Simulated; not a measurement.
# Structural relaxation of NiGe, the end x = 1 of the MnP-type NiSi-NiGe line (64 atoms), part 3 of 4

Aim: bring NiGe, the end x = 1 of the MnP-type NiSi-NiGe line (64 atoms) to a nearby minimum of the energy and see what moves.

Kohn-Sham DFT, PBE, PAW (set soft_2), plane waves.

The cell: 32 Ni and 32 Ge. The host structure and its lattice constant were typed by rule, without a check against the phase diagram.

So far. Step 3 (Cell and atoms relaxed): The relaxation changed the energy by -12.5 meV/atom, and atoms moved by 0.058 Å r.m.s., 0.096 Å at most.

## Step 5: Single point at the relaxed geometry

The electronic structure is read at the final geometry, in a run of its own.

Input file input.yaml:

```yaml
crystal:
  lattice:
    - [10.8685, -2.0e-05, -4.0e-05]
    - [-1.0e-05, 6.88466, 0.0]
    - [-5.0e-05, 0.0, 11.74021]
  atoms:
    - { symbol: Ni, position: [0.00278, 0.12529, 0.09518], spin: 0.8 }
    - { symbol: Ni, position: [0.24751, 0.37545, 0.34515], spin: 0.8 }
    - { symbol: Ni, position: [0.49753, 0.37538, 0.40499], spin: 0.8 }
    - { symbol: Ni, position: [0.25273, 0.12543, 0.15499], spin: 0.8 }
    [... 54 atom lines left out ...]
    - { symbol: Ni, position: [0.99754, 0.87532, 0.905], spin: 0.8 }
    - { symbol: Ni, position: [0.75273, 0.62541, 0.65497], spin: 0.8 }
    - { symbol: Ge, position: [0.59505, 0.62536, 0.79262] }
    - { symbol: Ge, position: [0.65525, 0.87542, 0.54261] }
    - { symbol: Ge, position: [0.90529, 0.87538, 0.70757] }
    - { symbol: Ge, position: [0.84498, 0.62539, 0.9575] }
magnetization:
  spin_polarized: true
kpoints:
  mp_grid: { grid: [2, 3, 2] }
hamiltonian:
  xc: pbe
scf:
  occupations: { method: fermi_dirac, width: 0.1 }
  lower_state_search: "off"
output:
  forces: true
  stress: true
  populations: true
  dos:
    method: { smearing: { sigma: 0.08 } }
    de: 0.05
    projected: { site_lists: { Ge: [Ge], Ni: [Ni] } }
  eigenvalues: true
  write_density: true
  write_potential: true
  volumetric_format: npy
```

The run is started by

```bash
$ dft run input.yaml --threads 5 --pin off --max-ram 81920MiB --backend cuda --events-out ev --progress --plain --runs-dir out
```

Numbers of over 12 decimals in the logs are rounded to 6 here.

Log:

```text
[...]
GPU FFT provider: cuFFT
GPU libraries: cuBLAS 13.8.2, cuFFT 12.4.0, cuSOLVER 12.3.4
Crystal: 64 atoms, lattice volume = 878.472 Å³
Basis set: ecut = 420 eV, 17213 PW (Γ), exchange–correlation on 150×96×160 points (8 copies of the dense FFT grid, shifted against one another)
Bands: 630, of which v1, the nominal top of the filled ones, is band 512 counted from 1 (511 counted from 0)
Symmetry: 1 space group operations
[...]
k-points: 8 of 12 (time reversal used)
[...]
Starting moments: Σ|m| = 25.6 μB on 32 of 64 sites
[...]
GPU buffer pool allocated for 288000 grid points (all kernels)
[...]
SCF iter   1: F=—  HF=-324351.815943 eV  |F-HF|=—  |Δ(HF+E_count)|=         —  Δρ=1.29e-1 (↑2.75e-2 ↓1.29e-1)  dr2=1.74e2  dr2_m=2.52e1  M=2.271 μB ∫|m|=5.957 μB  β_m=0.30  ethr=3.10e-3  ⟨swp⟩=4.8  Hψ=30243  notcnv=0  defer=573
[...]
SCF iter  23: F=-324330.549327 eV  HF=-324330.549327 eV  |F-HF|=7.33e-9  |Δ(HF+E_count)|=   1.75e-9  Δρ=6.23e-7 (↑6.23e-7 ↓6.14e-7)  dr2=1.16e-8  dr2_m=4.17e-10  M=-0.000 μB ∫|m|=0.000 μB  ethr=2.28e-12  ⟨swp⟩=4.1  Hψ=44860  notcnv=0
[...]
SCF 1 converged in 23 iterations: F = -324330.549327 eV  dr2 = 1.16e-8
[...]
SCF converged after 23 iterations
Magnetization: -0.0000 μB (512.0000 up, 512.0000 down)
Absolute magnetization: 0.0001 μB (∫|ρ↑−ρ↓|, with the PAW one-centre terms)
[...]
Per-site moments (μB) at R_I (Å): [(-2.031335256783826e-6, 0.971616), (-2.0241528060745564e-6, 0.971818), (-1.746591303443232e-6, 0.971812), (-2.4964220304336644e-6, 0.971723), (3.264520931700679e-7, 0.971723), [...]
Free energy (F): -324330.549327 eV
[...]
Internal energy: -324329.993210 eV  (E = F + TS)
E sigma→0 (E₀):  -324330.271269 eV
Entropy (-TS):   -0.556117 eV (-8.689 meV/atom)
Fermi energy:    15.055545 eV
[...]
--- Forces (eV/Å), atoms counted from 1 ---
  atom   1  Ni     0.00049742     0.00136798     0.00014044
  atom   2  Ni     0.00109591    -0.00087042     0.00042420
  atom   3  Ni     0.00092413     0.00001982     0.00016999
  atom   4  Ni     0.00145753    -0.00075616    -0.00024210
  atom   5  Ge    -0.00073062    -0.00001970    -0.00009479
  atom   6  Ge     0.00086683    -0.00033280    -0.00029665
  atom   7  Ge     0.00007805    -0.00026741    -0.00056648
  atom   8  Ge    -0.00041532    -0.00008597    -0.00042684
  atom   9  Ni    -0.00113572     0.00091809    -0.00012371
  atom  10  Ni     0.00056988    -0.00034764    -0.00016164
  atom  11  Ni     0.00037448    -0.00052077    -0.00040577
  atom  12  Ni     0.00062830     0.00000861     0.00040524
  atom  13  Ge    -0.00137892     0.00047877     0.00099363
  atom  14  Ge     0.00108952    -0.00074950    -0.00031290
[...]
atom  63  Ge     0.00006784    -0.00027543    -0.00064035
  atom  64  Ge    -0.00109338    -0.00021125     0.00037325
  max |Σ_I F_I| component: 7.47e-6 eV/Å
--- Stress (GPa, compression-positive) ---
       -0.003331       0.000321       0.000949
        0.000321      -0.017550       0.000101
        0.000949       0.000101       0.002328
  P = ⅓ Tr σ = -0.0062 GPa (-0.062 kbar)
--- Band table (eV; the first three rows and the last of 16) ---
[...]
--- Löwdin populations: 64 sites ---
  site symbol       q [e]    m [muB]
     0     Ni     17.4725    -0.0000
     1     Ni     17.4725    -0.0000
     2     Ni     17.4725    -0.0000
[...]
63     Ge     14.3500     0.0000
  spilling = 0.005546 (of n_electrons = 1024.000000)
```

Wall time 20 s (1 × NVIDIA H100 80GB HBM3 with 5 threads of AMD EPYC 7R13 (Zen 3), shared host); peak memory 2.2 GiB; 66 s of CPU time.

That memory is the host's; the program planned up to 27.9 GiB on the GPU.

Read from the output:

| Quantity | Value |
| --- | --- |
| free energy | -324330.5493 eV |
| free energy per atom | -5067.6648 eV/atom |
| SCF cycles | 23 |
| pressure | -0.006184 GPa |
| r.m.s. force component | 0.00075 eV/Å |
| longest force | 0.00221 eV/Å |
| Fermi energy | 15.06 eV |
| levels partly filled by over 2 per cent | 124 |
| spilling of the projection | 0.005546 |

Löwdin charges by element (they lack the spilled electrons, 0.089 e an atom on average):

```tsv
element	coordination	atoms	mean charge (e)	spread	least	most
Ge	all	32	-0.35	0	-0.350	-0.350
Ni	all	32	0.527	0	0.527	0.527
```

States in the cell by windows of 1 eV, zero at the Fermi level; the larger projections on atomic orbitals stand beside the total:

```tsv
from (eV)	to (eV)	total up	total down	Ni d	Ge p	Ge s	Ni s
-14	-13	0.0	0.0	0.0	0.0	0.0	0.0
-13	-12	1.6	1.6	0.0	0.3	1.6	1.3
-12	-11	4.6	4.6	0.1	1.7	5.0	2.5
-11	-10	5.0	5.0	0.2	2.2	6.0	1.5
-10	-9	6.6	6.6	0.6	2.8	8.1	1.5
-9	-8	13.0	13.0	2.9	3.0	18.0	1.8
-8	-7	1.2	1.2	0.4	0.2	1.8	0.0
-7	-6	0.9	0.9	0.3	1.1	0.1	0.3
-6	-5	11.4	11.4	4.8	14.0	1.4	2.5
-5	-4	14.7	14.7	10.6	14.0	2.2	2.3
-4	-3	35.3	35.3	47.4	18.9	1.3	1.9
-3	-2	63.1	63.1	107.4	14.8	0.9	0.9
-2	-1	52.8	52.8	94.2	7.7	1.3	0.9
-1	0	13.8	13.8	17.0	7.6	1.7	0.5
0	1	13.4	13.4	11.3	10.7	3.2	0.9
1	2	12.0	12.0	7.2	12.1	2.6	1.0
2	3	11.7	11.7	4.9	13.1	2.1	2.0
3	4	13.9	13.9	3.9	17.2	1.8	2.9
4	5	10.5	10.5	2.1	13.7	0.8	2.5
```

Between -26 and -14 eV lie 320 more states.

The stored curve holds about 768 of the 1024 electrons; the rest, give or take the few that broadening carries across the Fermi level, lie in deeper levels below its range.

The levels nearest the highest filled one (over half full), pooled over k-points and spins:

```tsv
level less the highest filled one (eV)	occupation
-0.0168	0.657
-0.0168	0.657
-0.0167	0.657
-0.0167	0.657
0	0.618
0	0.618
0.0954	0.384
0.0954	0.384
0.0955	0.384
0.0955	0.384
0.183	0.207
0.183	0.207
```

Valence density in the ac plane at fractional y = 0.125, with atoms of Ni and Ge within 0.2 Å of it. It is the smooth field of the valence electrons, not physical close to the nuclei.

Ten steps, logarithmic in the rise over the least value, from '_' (0 e/Å³) to '@' (42 e/Å³), each cell a mean:
```
________________..++%%%%==..__________________..--##@@##::..__
________________..==####==..____________________::**%%++::..__
__________________..::::..______________________....::..______
__..--==::..____________________..::==--..____________________
..==%%@@++::____________________::**@@%%--..__________________
..--**##==....__________________..==##**--..__________________
__..::::......----::____________....::::....::--::..__________
......____..++%%%%++::______........____..::**%%##--..______..
**++::____..++%%@@**::____..==****--..__..--##@@%%==..__..::++
@@##--..____::--==::..____::**@@@@++..____..--==--..____..==%%
##++::__________............==****--..________............--++
....____________..::==--::........______________..--==--......
________________..++%%%%==..__________________..--##@@##::..__
________________..==####==..____________________::**##++::..__
__________________..::::..______________________....::..______
__::--==::..____________________..::==--..____________________
..==%%@@++::____________________::**@@%%--..__________________
..--**##==....__________________..==##**--..__________________
__....::......----::____________....::......::--::..__________
......____..++%%%%++::______........____..::**%%##--..______..
##++::____..++%%@@**::____..==****--..__..--##@@%%==..__..::++
@@##--..__..::====::..____::**@@@@++..____..--==--..____..==%%
##++::__________............==****--..________............::++
....____________..::----::........______________..::--::......
```
Columns run along a (10.9 Å), rows up along c (11.7 Å). Atoms in or near the plane, at fractional coordinates: Ni at (0.00, 0.10), Ni at (0.25, 0.15), Ge at (0.10, 0.29), Ge at (0.34, 0.46), Ni at (0.00, 0.60), Ni at (0.25, 0.65), Ge at (0.10, 0.79), Ge at (0.34, 0.96), Ni at (0.50, 0.10), Ni at (0.75, 0.16), Ge at (0.59, 0.29), Ge at (0.85, 0.46), Ni at (0.50, 0.60), Ni at (0.75, 0.66) and more.

Electrostatic potential energy in the ac plane at fractional y = 0.125, with atoms of Ni and Ge within 0.2 Å of it. With pseudopotentials it is smooth inside the atoms' cores, unlike the true potential.

Ten even steps from '_' (-49 eV) to '@' (18 eV), each cell a mean:
```
@@@@@@@@@@@@@@@@##==----==##@@@@@@@@@@@@@@@@@@%%++--::--++%%@@
@@@@@@@@@@@@@@@@##++----++##@@@@@@@@@@@@@@@@@@%%**==--==**%%@@
@@@@%%%%@@@@@@@@@@##****##@@@@@@@@@@%%%%@@@@@@@@%%##**##%%@@@@
%%##++++**%%@@@@@@@@@@@@@@@@@@@@%%**++++##@@@@@@@@@@@@@@@@@@@@
##++--::==**@@@@@@@@@@@@@@@@@@%%**==::--++%%@@@@@@@@@@@@@@@@@@
%%++==--==##@@@@@@@@@@@@@@@@@@@@##==--==++%%@@@@@@@@@@@@@@@@@@
@@%%##**##%%##****##@@@@@@@@@@@@%%##**##%%%%##****%%@@@@@@@@@@
%%%%@@@@@@%%--____--##@@@@@@@@%%%%%%@@@@@@**..__..++@@@@@@@@%%
::==##@@@@%%--____::##@@@@%%==::::++%%@@@@**..____==%%@@@@**--
____++@@@@@@##++++##@@@@@@##..____::%%@@@@%%**++++%%@@@@%%==__
..--##@@@@@@@@@@@@%%%%%%@@%%==::::++%%@@@@@@@@@@@@%%%%@@%%**::
%%%%@@@@@@@@@@@@%%**++++**%%%%%%%%@@@@@@@@@@@@@@##++++++##%%%%
@@@@@@@@@@@@@@@@##==----==##@@@@@@@@@@@@@@@@@@%%++--::--++%%@@
@@@@@@@@@@@@@@@@##++----++##@@@@@@@@@@@@@@@@@@%%**==--==**%%@@
@@@@%%%%@@@@@@@@@@##****##@@@@@@@@@@%%%%@@@@@@@@%%##**##%%@@@@
%%##++++**%%@@@@@@@@@@@@@@@@@@@@%%**++++##%%@@@@@@@@@@@@@@@@@@
##++--::==**@@@@@@@@@@@@@@@@@@%%**==::--++%%@@@@@@@@@@@@@@@@@@
%%++==--==##@@@@@@@@@@@@@@@@@@@@##==--==++%%@@@@@@@@@@@@@@@@@@
@@%%##**##%%##****##@@@@@@@@@@@@%%##**##%%%%##****%%@@@@@@@@@@
%%%%@@@@@@%%==____--##@@@@@@@@%%%%%%@@@@@@**..__..++@@@@@@@@%%
::==##@@@@%%--____::##@@@@%%==::::++%%@@@@**..____==%%@@@@**--
____++@@@@@@##++==##@@@@@@##..____--%%@@@@%%**==++%%@@@@%%==__
..==##@@@@@@@@@@@@%%%%%%@@%%==::::++%%@@@@@@@@@@@@%%%%%%%%**--
%%%%@@@@@@@@@@@@%%**++++**%%%%%%%%@@@@@@@@@@@@@@##++++**##%%%%
```
Columns run along a (10.9 Å; values clipped at the 3rd and 97th percentile), rows up along c (11.7 Å). Atoms in or near the plane, at fractional coordinates: Ni at (0.00, 0.10), Ni at (0.25, 0.15), Ge at (0.10, 0.29), Ge at (0.34, 0.46), Ni at (0.00, 0.60), Ni at (0.25, 0.65), Ge at (0.10, 0.79), Ge at (0.34, 0.96), Ni at (0.50, 0.10), Ni at (0.75, 0.16), Ge at (0.59, 0.29), Ge at (0.85, 0.46), Ni at (0.50, 0.60), Ni at (0.75, 0.66) and more.

Mean Löwdin charges: Ge -0.35, Ni +0.53 e (they miss 0.55 % of the electrons, so they add up to more than the cell's charge). Within 0.4 eV of the Fermi level the largest share is Ni d (55 % of the projected weight).

The surroundings of Ni58, picked at random, nearest first, numbered as they follow in the input and with coordinates relative to it.

```tsv
atom	x	y	z	distance (Å)	Löwdin charge (e)
Ni58	0.00	0.00	0.00	0.00	0.53
Ge63	1.71	0.00	-1.62	2.36	-0.35
Ge48	1.06	1.72	1.32	2.41	-0.35
Ge64	1.06	-1.72	1.32	2.41	-0.35
Ge45	-1.66	1.72	-0.62	2.47	-0.35
Ge61	-1.66	-1.72	-0.62	2.47	-0.35
Ge54	-1.00	0.00	2.32	2.53	-0.35
Ni27	-2.72	0.00	0.70	2.81	0.53
Ni59	2.72	0.00	0.70	2.81	0.53
Ni44	0.06	1.72	-2.23	2.82	0.53
Ni60	0.06	-1.72	-2.23	2.82	0.53
```

## Step 6: K-mesh 3×4×3

Large cells are often run on few k-points; this run checks whether the reference had enough.

Changes to input.yaml since step 5:

```diff
@@ -10,3 +10,3 @@
 kpoints:
-  mp_grid: { grid: [2, 3, 2] }
+  mp_grid: { grid: [3, 4, 3] }
 hamiltonian:
@@ -25,4 +25 @@
   eigenvalues: true
-  write_density: true
-  write_potential: true
-  volumetric_format: npy
```

Log:

```text
[...]
GPU FFT provider: cuFFT
GPU libraries: cuBLAS 13.8.2, cuFFT 12.4.0, cuSOLVER 12.3.4
Crystal: 64 atoms, lattice volume = 878.472 Å³
Basis set: ecut = 420 eV, 17213 PW (Γ), exchange–correlation on 150×96×160 points (8 copies of the dense FFT grid, shifted against one another)
Bands: 630, of which v1, the nominal top of the filled ones, is band 512 counted from 1 (511 counted from 0)
Symmetry: 1 space group operations
[...]
k-points: 19 of 36 (time reversal used)
[...]
Starting moments: Σ|m| = 25.6 μB on 32 of 64 sites
[...]
GPU buffer pool allocated for 288000 grid points (all kernels)
[...]
SCF iter   1: F=—  HF=-324351.589130 eV  |F-HF|=—  |Δ(HF+E_count)|=         —  Δρ=1.28e-1 (↑2.79e-2 ↓1.28e-1)  dr2=1.75e2  dr2_m=2.43e1  M=3.077 μB ∫|m|=5.770 μB  β_m=0.30  ethr=3.10e-3  ⟨swp⟩=5.0  Hψ=71706  notcnv=0  defer=1218
[...]
SCF iter   8: F=—  HF=-324330.727622 eV  |F-HF|=—  |Δ(HF+E_count)|=   6.96e-1  Δρ=1.55e-2 (↑1.55e-2 ↓1.01e-2)  dr2=3.75e0  dr2_m=8.70e-2  M=0.383 μB ∫|m|=1.026 μB  β_m=0.26  ethr=3.30e-6  ⟨swp⟩=3.0  Hψ=47766  notcnv=0  defer=2860  recentre
[...]
SCF iter  22: F=—  HF=-324330.295464 eV  |F-HF|=—  |Δ(HF+E_count)|=   4.37e-9  Δρ=4.15e-6 (↑4.15e-6 ↓4.13e-6)  dr2=4.87e-7  dr2_m=1.48e-10  M=-0.000 μB ∫|m|=0.000 μB  β_m=0.42  ethr=1.26e-11  ⟨swp⟩=2.0  Hψ=37213  notcnv=0  recentre
SCF iter  23: F=-324330.295464 eV  HF=-324330.295464 eV  |F-HF|=4.00e-8  |Δ(HF+E_count)|=   3.06e-8  Δρ=1.27e-6 (↑1.19e-6 ↓1.27e-6)  dr2=4.51e-8  dr2_m=2.35e-10  M=0.000 μB ∫|m|=0.000 μB  ethr=9.77e-12  ⟨swp⟩=2.0  Hψ=63939  notcnv=0
[...]
SCF 1 converged in 23 iterations: F = -324330.295464 eV  dr2 = 4.51e-8
[...]
SCF converged after 23 iterations
Magnetization: 0.0000 μB (512.0000 up, 512.0000 down)
Absolute magnetization: 0.0001 μB (∫|ρ↑−ρ↓|, with the PAW one-centre terms)
[...]
Per-site moments (μB) at R_I (Å): [(1.3340565478962207e-6, 0.971616), (1.3732282969363799e-6, 0.971818), (1.606117632891738e-6, 0.971812), (9.036509785140745e-7, 0.971723), (-2.0057903154320008e-7, 0.971723), [...]
Free energy (F): -324330.295464 eV
[...]
Internal energy: -324329.607585 eV  (E = F + TS)
E sigma→0 (E₀):  -324329.951525 eV
Entropy (-TS):   -0.687879 eV (-10.748 meV/atom)
Fermi energy:    15.040994 eV
[...]
Σ components = -324330.295464   (vs F -324330.295464, Δ=0.00e0)
--- Forces (eV/Å), atoms counted from 1 ---
  atom   1  Ni     0.00475251     0.00143151    -0.00632931
  atom   2  Ni    -0.00317189    -0.00091606    -0.00609522
  atom   3  Ni    -0.00333197     0.00002178     0.00670245
  atom   4  Ni     0.00566335    -0.00078659     0.00624509
[...]
atom  64  Ge     0.02066336    -0.00021914    -0.00247515
  max |Σ_I F_I| component: 1.66e-5 eV/Å
--- Stress (GPa, compression-positive) ---
       -0.095021       0.000331       0.000944
        0.000331       0.512242       0.000097
        0.000944       0.000097      -0.250094
  P = ⅓ Tr σ = 0.0557 GPa (0.557 kbar)
--- Band table (eV; the first three rows and the last of 38) ---
[...]
--- Löwdin populations: 64 sites ---
  site symbol       q [e]    m [muB]
     0     Ni     17.4708     0.0000
     1     Ni     17.4708     0.0000
     2     Ni     17.4709     0.0000
[...]
63     Ge     14.3518    -0.0000
  spilling = 0.005541 (of n_electrons = 1024.000000)
```

Elapsed: 39 s, on 1 × NVIDIA H100 80GB HBM3 with 5 threads; peak memory 2.4 GiB; 2.3 min of CPU time.

That memory is the host's; the program planned up to 33.7 GiB on the GPU.

Geometry and reference: those of the single point at the relaxed geometry.

Forces differ from those of the single point at the relaxed geometry by 9.5 meV/Å r.m.s.; the energy by +4.0 meV/atom and the pressure by +0.062 GPa. It took 39 s and 23 cycles; the reference's time can't be set against it, since the two runs asked for unlike analyses.

[end of part 3 of 4]

[Logs are printed without paths, hosts, clocks, repeated set-up lines and the standing remarks that a program may print on its own settings, such as how far it seeks lower states.]

[Hosts, paths, dates, database ids (printed as entryN), source tags and the programs' standing remarks are cut or masked in the printed files.]
